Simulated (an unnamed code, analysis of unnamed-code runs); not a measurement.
**Can an added hole hop between O atoms in MnMoO4 (P2/c)?**

Aim: the energy barrier that a trapped hole meets when it moves from one O atom to another one nearby in MnMoO4 (P2/c). The model is a cell of 48 host atoms.

Method: plane-wave PAW DFT, PBEsol+U; relaxation of all atoms of a supercell at fixed charge in a uniform background; PAW set soft_1, in the unnamed code.

## 1. Starting point

The cell holds 48 atoms: 8 Mn, 8 Mo and 32 O. Cell: a = 9.020 Å, b = 8.980 Å, c = 9.020 Å, α = 115.3°, β = 100.4°, γ = 113.4°. It derives from MnMoO4 (space group P2/c). Nearest the centre at fractional (0.500, 0.500, 0.500): O20 at 1.21 Å, O25 at 1.21 Å, Mo12 at 1.63 Å, Mo13 at 1.63 Å, O32 at 2.48 Å, O21 at 2.48 Å, O43 at 2.53 Å, O34 at 2.53 Å.

Hubbard terms: Mn d 4.5 eV, O p 6.0 eV. They were chosen, not fitted, to curb self-interaction in the shells named, the trial site's among them. The two sites are O20 and O25. The cell's shortest repeat is 9.0 Å. The host's moments were started antiferromagnetic in the unit cell, high spin.

## 2. The cell without the carrier

The neutral cell is relaxed first, from small random displacements, so that bond lengths and moments with the carrier can be set beside those of a relaxed cell without it.

The input, neutral.relax/input.yaml:

```yaml
crystal:
  lattice:
    - [-4.86002569, 5.77649688, 4.93653478]
    - [4.77143469, -5.77649688, 4.95100469]
    - [4.86002569, 5.77649688, -4.93653478]
  atoms:
    - { symbol: Mn, position: [0.032137, 0.125, 0.907137], spin: 5.0 }
    - { symbol: Mn, position: [0.032137, 0.625, 0.407137], spin: 5.0 }
    - { symbol: Mn, position: [0.532137, 0.125, 0.407137], spin: 5.0 }
    - { symbol: Mn, position: [0.532137, 0.625, 0.907137], spin: 5.0 }
    - { symbol: Mn, position: [0.467863, 0.375, 0.092863], spin: -5.0 }
    - { symbol: Mn, position: [0.467863, 0.875, 0.592863], spin: -5.0 }
    - { symbol: Mn, position: [0.967863, 0.375, 0.592863], spin: -5.0 }
    - { symbol: Mn, position: [0.967863, 0.875, 0.092863], spin: -5.0 }
    - { symbol: Mo, position: [0.217141, 0.125, 0.592141] }
    - { symbol: Mo, position: [0.217141, 0.625, 0.092141] }
    - { symbol: Mo, position: [0.717141, 0.125, 0.092141] }
    - { symbol: Mo, position: [0.717141, 0.625, 0.592141] }
    - { symbol: Mo, position: [0.282859, 0.375, 0.407859] }
    - { symbol: Mo, position: [0.282859, 0.875, 0.907859] }
    - { symbol: Mo, position: [0.782859, 0.375, 0.907859] }
    - { symbol: Mo, position: [0.782859, 0.875, 0.407859] }
    - { symbol: O, position: [0.022906, 0.077561, 0.656539] }
    - { symbol: O, position: [0.022906, 0.577561, 0.156539] }
    - { symbol: O, position: [0.522906, 0.077561, 0.156539] }
    - { symbol: O, position: [0.522906, 0.577561, 0.656539] }
    - { symbol: O, position: [0.328977, 0.172439, 0.445345] }
    - { symbol: O, position: [0.328977, 0.672439, 0.945345] }
    - { symbol: O, position: [0.828977, 0.172439, 0.945345] }
    - { symbol: O, position: [0.828977, 0.672439, 0.445345] }
    - { symbol: O, position: [0.477094, 0.422439, 0.343461] }
    - { symbol: O, position: [0.477094, 0.922439, 0.843461] }
    - { symbol: O, position: [0.977094, 0.422439, 0.843461] }
    - { symbol: O, position: [0.977094, 0.922439, 0.343461] }
    - { symbol: O, position: [0.171023, 0.327561, 0.554655] }
    - { symbol: O, position: [0.171023, 0.827561, 0.054655] }
    - { symbol: O, position: [0.671023, 0.327561, 0.054655] }
    - { symbol: O, position: [0.671023, 0.827561, 0.554655] }
    - { symbol: O, position: [0.260742, 0.073547, 0.938391] }
    - { symbol: O, position: [0.260742, 0.573547, 0.438391] }
    - { symbol: O, position: [0.760742, 0.073547, 0.438391] }
    - { symbol: O, position: [0.760742, 0.573547, 0.938391] }
    - { symbol: O, position: [0.114845, 0.176453, 0.187195] }
    - { symbol: O, position: [0.114845, 0.676453, 0.687195] }
    - { symbol: O, position: [0.614845, 0.176453, 0.687195] }
    - { symbol: O, position: [0.614845, 0.676453, 0.187195] }
    - { symbol: O, position: [0.239258, 0.426453, 0.061609] }
    - { symbol: O, position: [0.239258, 0.926453, 0.561609] }
    - { symbol: O, position: [0.739258, 0.426453, 0.561609] }
    - { symbol: O, position: [0.739258, 0.926453, 0.061609] }
    - { symbol: O, position: [0.385155, 0.323547, 0.812805] }
    - { symbol: O, position: [0.385155, 0.823547, 0.312805] }
    - { symbol: O, position: [0.885155, 0.323547, 0.312805] }
    - { symbol: O, position: [0.885155, 0.823547, 0.812805] }
basis:
  ecutwfc: 420
  xc_grid: 2
hamiltonian:
  xc: pbesol
  hubbard:
    sites: [{ species: Mn, l: d, u_eff: 4.5 }, { species: O, l: p, u_eff: 6.0 }]
    projectors: ortho-atomic
  pseudopotentials: { kind: paw, paw: { folder: soft_1 }, xc_functional: pbe }
kpoints:
  mp_grid: { grid: [1, 1, 1] }
magnetization:
  spin_polarized: true
  initial_magnetization: 0
  spin_locking: { lock_magnetization: hard }
scf:
  occupations: { method: fermi_dirac, width: 0.01 }
  max_iter: 120
  lower_state_search: "off"
output:
  forces: true
relax:
  f_tol: 0.02
  max_steps: 70
  random_displacement: { amplitude: 0.04, seed: 5039 }
checkpoint:
  write: "../neutral.relax.run"
  compress: false
  write_wavefunctions: true
  write_every: 100000
```

On the command line:

```sh
dft run input.yaml --threads 4 --pin off --max-ram 9420MiB --backend cpu --events-out ev --progress --plain --runs-dir out
```

Numbers of over 12 decimals in the logs are rounded to 6 here.

The log of the run:

```text
[... repeated set-up lines and file paths are left out, and long positions are rounded to six places ...]
Engine: dft, aarch64-unknown-linux-gnu
Pseudopotentials: kind: paw
Pseudopotential: Mn, paw, valence charge 15, recommended cutoff 420 eV (normal), soft_1/Mn.paw
Pseudopotential: Mo, paw, valence charge 14, recommended cutoff 420 eV (normal), soft_1/Mo.paw
Pseudopotential: O, paw, valence charge 6, recommended cutoff 420 eV (normal), soft_1/O.paw
Functional definition: PBEsol
  exchange = pbesol_x
  correlation = pbesol_c
Crystal: 48 atoms, lattice volume = 550.112 Å³
Basis set: ecut = 420 eV, 10693 PW (Γ), exchange–correlation on 128×128×128 points (8 copies of the dense FFT grid, shifted against one another)
Bands: 260, of which v1, the nominal top of the filled ones, is band 212 counted from 1 (211 counted from 0)
Symmetry: 1 space group operations
k-points: 1
Non-local potential: Mn, projectors of the file, l = 0: 3, l = 1: 2, l = 2: 3, l = 3: 1
Non-local potential: Mo, projectors of the file, l = 0: 3, l = 1: 2, l = 2: 2, l = 3: 1
Non-local potential: O, projectors of the file, l = 0: 2, l = 1: 2, l = 2: 1
PAW form: soft (Blöchl's): semilocal exchange-correlation on the pseudo side does not see the compensation charge
PAW frozen core: Mn, regenerated for the run's functional, and the local potential with it (the file was generated under x = pbe(κ = 0.804, μ = 0.219515), c = pbe(β = 0.066725))
PAW frozen core: Mo, regenerated for the run's functional, and the local potential with it (the file was generated under x = pbe(κ = 0.804, μ = 0.219515), c = pbe(β = 0.066725))
[...]
atom  25  O     -0.00032768     0.00038653    -0.00281550
  [... 3 atoms left out ...]
  atom  29  O     -0.00035494     0.00116638     0.00085103
  [... 2 atoms left out ...]
  atom  32  O     -0.00217463     0.00281781     0.00565415
  [... 1 atom left out ...]
  atom  34  O     -0.00250725     0.00121924     0.00173686
  [... 8 atoms left out ...]
  atom  43  O      0.00087521    -0.00068719    -0.00001606
  [... 5 atoms left out ...]
  max |Σ_I F_I| component: 7.30e-5 eV/Å
--- Band table (eV) ---
  k-point 0 ↑: bands = ["-70.9921", "-70.9918", "-70.9916", "-70.9916", [... 252 left out ...] "14.8766", "14.8965", "14.9063", "15.1920"]
  k-point 0 ↓: bands = ["-70.9922", "-70.9921", "-70.9917", "-70.9914", [... 252 left out ...] "14.8765", "14.8967", "14.9063", "15.1923"]
Occupation matrices written to <dir>
--- Relaxed structure (5 steps of the walk, 5 accepted, 0 SCFs on fresh bases) ---
  F+E_penalty+E_count = -87994.03384483 eV   max|allowed force component| = 1.093e-2 eV/Å
  atoms:
    - { symbol: Mn, position: [0.032456, 0.124928, 0.907675] }
    - { symbol: Mn, position: [0.032418, 0.624901, 0.407701] }
    [... 9 atoms left out ...]
    - { symbol: Mo, position: [0.716238, 0.624947, 0.591509] }
    - { symbol: Mo, position: [0.283115, 0.374857, 0.408323] }
    [... 6 atoms left out ...]
    - { symbol: O, position: [0.521985, 0.575165, 0.654578] }
    - { symbol: O, position: [0.328998, 0.174602, 0.446871] }
    [... 2 atoms left out ...]
    - { symbol: O, position: [0.829057, 0.674742, 0.446963] }
    - { symbol: O, position: [0.477429, 0.424653, 0.345324] }
    [... 3 atoms left out ...]
    - { symbol: O, position: [0.170339, 0.325120, 0.552905] }
    [... 2 atoms left out ...]
    - { symbol: O, position: [0.670230, 0.825093, 0.552848] }
    [... 1 atom left out ...]
    - { symbol: O, position: [0.262960, 0.574215, 0.439915] }
    [... 8 atoms left out ...]
    - { symbol: O, position: [0.736391, 0.425586, 0.559927] }
    [... 5 atoms left out ...]
[key lines of the parts left out:]
SCF converged after 3 iterations
Magnetization: 0.0000 μB (212.0000 up, 212.0000 down)
Free energy (F): -87994.033845 eV
Fermi energy:    9.261803 (↑ 9.261847, ↓ 9.261759) eV
```

It took 42 s on 4 threads of Arm Neoverse V1, shared host; peak memory 1.2 GiB.

The largest displacement from an ideal site is 0.021 Å.

## 3. The hole on the first site

The nearest neighbour or neighbours of the site start displaced and the site's starting moment is changed by the carrier's spin, since a carrier doesn't trap itself in the undistorted lattice.

The input, A.relax/input.yaml:

```yaml
crystal:
  lattice:
    - [-4.86002569, 5.77649688, 4.93653478]
    - [4.77143469, -5.77649688, 4.95100469]
    - [4.86002569, 5.77649688, -4.93653478]
  atoms:
    - { symbol: Mn, position: [0.032456, 0.124928, 0.907675], spin: 5.0 }
    - { symbol: Mn, position: [0.032418, 0.624901, 0.407701], spin: 5.0 }
    - { symbol: Mn, position: [0.53242, 0.124864, 0.40762], spin: 5.0 }
    - { symbol: Mn, position: [0.533263, 0.629088, 0.931555], spin: 5.0 }
    - { symbol: Mn, position: [0.466919, 0.37486, 0.092172], spin: -5.0 }
    - { symbol: Mn, position: [0.46688, 0.874921, 0.592149], spin: -5.0 }
    - { symbol: Mn, position: [0.966941, 0.374915, 0.592108], spin: -5.0 }
    - { symbol: Mn, position: [0.966944, 0.874935, 0.092099], spin: -5.0 }
    - { symbol: Mo, position: [0.216251, 0.124912, 0.591502] }
    - { symbol: Mo, position: [0.216274, 0.624796, 0.091418] }
    - { symbol: Mo, position: [0.716242, 0.124908, 0.091457] }
    - { symbol: Mo, position: [0.736591, 0.629977, 0.584496] }
    - { symbol: Mo, position: [0.260899, 0.356233, 0.385255] }
    - { symbol: Mo, position: [0.283107, 0.874903, 0.908366] }
    - { symbol: Mo, position: [0.783169, 0.374923, 0.908329] }
    - { symbol: Mo, position: [0.783084, 0.874864, 0.408294] }
    - { symbol: O, position: [0.021963, 0.07517, 0.654526] }
    - { symbol: O, position: [0.02196, 0.574982, 0.154459] }
    - { symbol: O, position: [0.52193, 0.075154, 0.154509] }
    - { symbol: O, position: [0.521985, 0.575165, 0.654578], spin: 1.0 }
    - { symbol: O, position: [0.328998, 0.174602, 0.446871] }
    - { symbol: O, position: [0.329088, 0.674622, 0.946936] }
    - { symbol: O, position: [0.829055, 0.174669, 0.946927] }
    - { symbol: O, position: [0.829057, 0.674742, 0.446963] }
    - { symbol: O, position: [0.477429, 0.424653, 0.345324] }
    - { symbol: O, position: [0.477446, 0.924652, 0.845331] }
    - { symbol: O, position: [0.977502, 0.424649, 0.845281] }
    - { symbol: O, position: [0.977364, 0.9246, 0.345251] }
    - { symbol: O, position: [0.170339, 0.32512, 0.552905] }
    - { symbol: O, position: [0.170317, 0.825115, 0.05287] }
    - { symbol: O, position: [0.670305, 0.325147, 0.052827] }
    - { symbol: O, position: [0.67023, 0.825093, 0.552848] }
    - { symbol: O, position: [0.262908, 0.07418, 0.939777] }
    - { symbol: O, position: [0.26296, 0.574215, 0.439915] }
    - { symbol: O, position: [0.762958, 0.074221, 0.439818] }
    - { symbol: O, position: [0.763059, 0.574284, 0.939837] }
    - { symbol: O, position: [0.115275, 0.17558, 0.188808] }
    - { symbol: O, position: [0.115319, 0.675563, 0.688855] }
    - { symbol: O, position: [0.615371, 0.175574, 0.688803] }
    - { symbol: O, position: [0.615253, 0.675558, 0.188795] }
    - { symbol: O, position: [0.236517, 0.425512, 0.059949] }
    - { symbol: O, position: [0.236367, 0.92552, 0.559906] }
    - { symbol: O, position: [0.736391, 0.425586, 0.559927] }
    - { symbol: O, position: [0.73644, 0.925619, 0.059989] }
    - { symbol: O, position: [0.384205, 0.324192, 0.810936] }
    - { symbol: O, position: [0.384057, 0.824151, 0.310902] }
    - { symbol: O, position: [0.88407, 0.32427, 0.310962] }
    - { symbol: O, position: [0.884145, 0.824274, 0.810972] }
total_charge: 1
basis:
  ecutwfc: 420
  xc_grid: 2
hamiltonian:
  xc: pbesol
  hubbard:
    sites: [{ species: Mn, l: d, u_eff: 4.5 }, { species: O, l: p, u_eff: 6.0 }]
    projectors: ortho-atomic
  pseudopotentials: { kind: paw, paw: { folder: soft_1 }, xc_functional: pbe }
kpoints:
  mp_grid: { grid: [1, 1, 1] }
magnetization:
  spin_polarized: true
  initial_magnetization: 1
  spin_locking: { lock_magnetization: hard }
scf:
  occupations: { method: fermi_dirac, width: 0.01 }
  max_iter: 120
  lower_state_search: "off"
output:
  forces: true
relax:
  f_tol: 0.015
  max_steps: 70
  escape_saddle: false
checkpoint:
  write: "../A.relax.run"
  compress: false
  write_wavefunctions: true
  write_every: 100000
```

The log of the run:

```text
[...]
Crystal: 48 atoms, lattice volume = 550.112 Å³
Basis set: ecut = 420 eV, 10693 PW (Γ), exchange–correlation on 128×128×128 points (8 copies of the dense FFT grid, shifted against one another)
Bands: 260, of which v1, the nominal top of the filled ones, is band 212 counted from 1 (211 counted from 0)
Symmetry: 1 space group operations
[...]
k-points: 1
[...]
Starting moments: Σ|m| = 41 μB on 9 of 48 sites
[...]
SCF iter   1: F=—  HF=-88052.621436 eV  |F-HF|=—  |Δ(HF+E_count)|=         —  Δρ=1.17e-1 (↑9.91e-2 ↓1.17e-1)  dr2=3.68e2  dr2_m=3.88e0  M=1.000 μB ∫|m|=38.409 μB  β_m=0.30  ethr=3.10e-3  ⟨swp⟩=5.0  Hψ=1645  notcnv=0  defer=29
[...]
SCF iter  14: F=-88000.825300 eV  HF=-88000.825303 eV  |F-HF|=2.92e-6  |Δ(HF+E_count)|=   8.81e-6  Δρ=2.03e-5 (↑1.65e-5 ↓2.03e-5)  dr2=5.01e-6  dr2_m=2.86e-7  M=1.000 μB ∫|m|=40.515 μB  ethr=1.33e-9  ⟨swp⟩=4.0  Hψ=1506  notcnv=0
SCF 1 converged in 14 iterations: F = -88000.825300 eV  dr2 = 5.01e-6
[...]
relax step   1: F+E_penalty+E_count = -88000.82529969 eV  Δ(F+E_penalty+E_count) = +0.000e0 eV  max|allowed force component| = 7.913e0 eV/Å  Δτ_max = 0.0000 Å  (14 SCF iters, dr2 threshold 5.63e-6 eV, accepted)
[...]
relax step   2: F+E_penalty+E_count = -88001.99916946 eV  Δ(F+E_penalty+E_count) = -1.174e0 eV  max|allowed force component| = 1.568e0 eV/Å  Δτ_max = 0.1272 Å  (7 SCF iters, dr2 threshold 1.00e-4 eV, accepted)
relax step   3: F+E_penalty+E_count = -88002.16112022 eV  Δ(F+E_penalty+E_count) = -1.620e-1 eV  max|allowed force component| = 3.522e-1 eV/Å  Δτ_max = 0.0650 Å  (6 SCF iters, dr2 threshold 1.00e-4 eV, accepted)
relax step   4: F+E_penalty+E_count = -88002.19108482 eV  Δ(F+E_penalty+E_count) = -2.996e-2 eV  max|allowed force component| = 1.849e-1 eV/Å  Δτ_max = 0.0222 Å  (9 SCF iters, dr2 threshold 7.75e-6 eV, accepted)
relax step   5: F+E_penalty+E_count = -88002.19955425 eV  Δ(F+E_penalty+E_count) = -8.469e-3 eV  max|allowed force component| = 8.104e-2 eV/Å  Δτ_max = 0.0162 Å  (9 SCF iters, dr2 threshold 2.14e-6 eV, accepted)
relax step   6: F+E_penalty+E_count = -88002.20092993 eV  Δ(F+E_penalty+E_count) = -1.376e-3 eV  max|allowed force component| = 3.949e-2 eV/Å  Δτ_max = 0.0075 Å  (6 SCF iters, dr2 threshold 1.26e-6 eV, accepted)
relax step   7: F+E_penalty+E_count = -88002.19876567 eV  Δ(F+E_penalty+E_count) = +2.164e-3 eV  max|allowed force component| = 1.012e-1 eV/Å  Δτ_max = 0.0143 Å  (10 SCF iters, dr2 threshold 2.99e-7 eV, rejected (line search))
SCF iter   1: F=—  HF=-88002.200063 eV  |F-HF|=—  |Δ(HF+E_count)|=         —  Δρ=9.59e-4 (↑5.50e-4 ↓9.59e-4)  dr2=4.49e-3  dr2_m=1.13e-3  M=1.000 μB ∫|m|=40.524 μB  β_m=0.30  ethr=1.04e-5  ⟨swp⟩=6.0  Hψ=1374  notcnv=0  defer=84
[...]
SCF iter  10: F=-88002.201334 eV  HF=-88002.201334 eV  |F-HF|=2.96e-8  |Δ(HF+E_count)|=   1.67e-7  Δρ=2.40e-6 (↑1.64e-6 ↓2.40e-6)  dr2=6.60e-8  dr2_m=4.21e-9  M=1.000 μB ∫|m|=40.524 μB  ethr=2.36e-11  ⟨swp⟩=4.0  Hψ=1362  notcnv=0
SCF 8 converged in 10 iterations: F = -88002.201334 eV  dr2 = 6.60e-8
relax step   8: F+E_penalty+E_count = -88002.20133353 eV  Δ(F+E_penalty+E_count) = -4.036e-4 eV  max|allowed force component| = 9.738e-3 eV/Å  Δτ_max = 0.0043 Å  (10 SCF iters, accepted)
NSCF: frozen V_eff on 1 k-points
[...]
SCF converged after 10 iterations
Stability checked in part: among states of this total moment the steps that led to this state did not find it unstable. No probe was made; neither looks for a lower state of another moment (fixed_total_moment; see scf.lower_state_search)
Magnetization: 1.0000 μB (212.0000 up, 211.0000 down)
Absolute magnetization: 40.5686 μB (∫|ρ↑−ρ↓|, with the PAW one-centre terms)
[...]
Per-site moments (μB) at R_I (Å): [(4.161148, 0.866090), (4.129971, 0.859426), (4.164548, 0.867844), [... 45 left out ...]
Free energy (F): -88002.201334 eV
[...]
Internal energy: -88002.201334 eV  (E = F + TS)
E sigma→0 (E₀):  -88002.201334 eV
Fermi energy:    9.066753 (↑ 9.283113, ↓ 9.046138) eV
[...]
--- Forces (eV/Å), atoms counted from 1 ---
  atom   1  Mn    -0.00665606    -0.00444075    -0.00185324
  atom   2  Mn    -0.00080852    -0.00045728     0.00839591
  [... 9 atoms left out ...]
  atom  12  Mo     0.00003351     0.00048402    -0.00333335
  atom  13  Mo     0.00728271     0.00089488    -0.00510435
  [... 6 atoms left out ...]
  atom  20  O      0.00013683    -0.00282697     0.00131461
  atom  21  O     -0.00175046     0.00325090     0.00081533
  [... 2 atoms left out ...]
  atom  24  O     -0.00298366    -0.00007062     0.00392717
  atom  25  O     -0.00283655     0.00195004     0.00215422
  [... 3 atoms left out ...]
  atom  29  O     -0.00508585     0.00073649    -0.00054102
  [... 2 atoms left out ...]
  atom  32  O      0.00264178    -0.00303303     0.00548514
  [... 1 atom left out ...]
  atom  34  O      0.00058778     0.00021561     0.00203781
  [... 8 atoms left out ...]
  atom  43  O     -0.00069266     0.00355750     0.00005822
  [... 5 atoms left out ...]
  max |Σ_I F_I| component: 8.74e-5 eV/Å
--- Band table (eV) ---
[...]
Occupation matrices written to <dir>
--- Relaxed structure (8 steps of the walk, 7 accepted, 0 SCFs on fresh bases) ---
  F+E_penalty+E_count = -88002.20133353 eV   max|allowed force component| = 9.738e-3 eV/Å
  atoms:
    - { symbol: Mn, position: [0.030066, 0.125195, 0.905646] }
    - { symbol: Mn, position: [0.045036, 0.623749, 0.407033] }
    [... 9 atoms left out ...]
    - { symbol: Mo, position: [0.728712, 0.626411, 0.577220] }
    - { symbol: Mo, position: [0.274332, 0.364684, 0.400954] }
    [... 6 atoms left out ...]
    - { symbol: O, position: [0.521725, 0.576514, 0.669690] }
    - { symbol: O, position: [0.334010, 0.185544, 0.451702] }
    [... 2 atoms left out ...]
    - { symbol: O, position: [0.841449, 0.673963, 0.442458] }
    - { symbol: O, position: [0.482165, 0.431257, 0.356755] }
    [... 3 atoms left out ...]
    - { symbol: O, position: [0.164028, 0.320842, 0.547134] }
    [... 2 atoms left out ...]
    - { symbol: O, position: [0.673451, 0.821798, 0.551071] }
    [... 1 atom left out ...]
    - { symbol: O, position: [0.269098, 0.574939, 0.444046] }
    [... 8 atoms left out ...]
    - { symbol: O, position: [0.732815, 0.424661, 0.560392] }
    [... 5 atoms left out ...]
```

Wall time 80 s (4 threads); peak memory 1.2 GiB.

Step by step:

| step | energy less that of the first step (eV) | largest force component (eV/Å) |
| --- | --- | --- |
| 1 | 0.0000 | 7.9134 |
| 2 | -1.1739 | 1.5681 |
| 3 | -1.3358 | 0.3522 |
| 4 | -1.3658 | 0.1849 |
| 5 | -1.3743 | 0.0810 |
| 6 | -1.3756 | 0.0395 |
| 7 | -1.3735 | 0.1012 |
| 8 | -1.3760 | 0.0097 |

Relaxation step 7 was tried and not accepted.

The atoms that moved most (Å):

| atom | dx | dy | dz | length |
| --- | --- | --- | --- | --- |
| Mo13 | 0.051 | 0.119 | 0.031 | 0.134 |
| O20 | 0.081 | 0.078 | -0.069 | 0.132 |
| O24 | -0.086 | 0.050 | 0.080 | 0.127 |
| Mn2 | -0.070 | 0.076 | 0.060 | 0.119 |
| O25 | 0.064 | 0.055 | 0.000 | 0.085 |
| O21 | 0.051 | -0.006 | 0.055 | 0.076 |
| Mo12 | -0.014 | -0.067 | -0.021 | 0.071 |
| O40 | 0.013 | 0.051 | -0.028 | 0.060 |

The moves above count from the input, in which the site's nearest neighbours were already displaced; the distances below compare with the cell without the carrier.

Distances from O20 without and with the hole:

| atom | without (Å) | with (Å) |
| --- | --- | --- |
| Mo12 | 1.88 | 2.14 |
| Mn4 | 2.11 | 2.17 |
| Mo13 | 2.15 | 2.29 |
| O25 | 2.39 | 2.43 |

The largest changes of the moments are 0.86 μB on O20, 0.04 μB on O43 and -0.04 μB on Mn2. The largest part sits on the chosen site.

(Part 1 of 2 ends here.)

[Logs are printed without paths, hosts, clocks, repeated set-up lines and the standing remarks that a program may print on its own settings, such as how far it seeks lower states.]

[Hosts, paths, dates, database ids (printed as entryN), source tags and the programs' standing remarks are cut or masked in the printed files.]
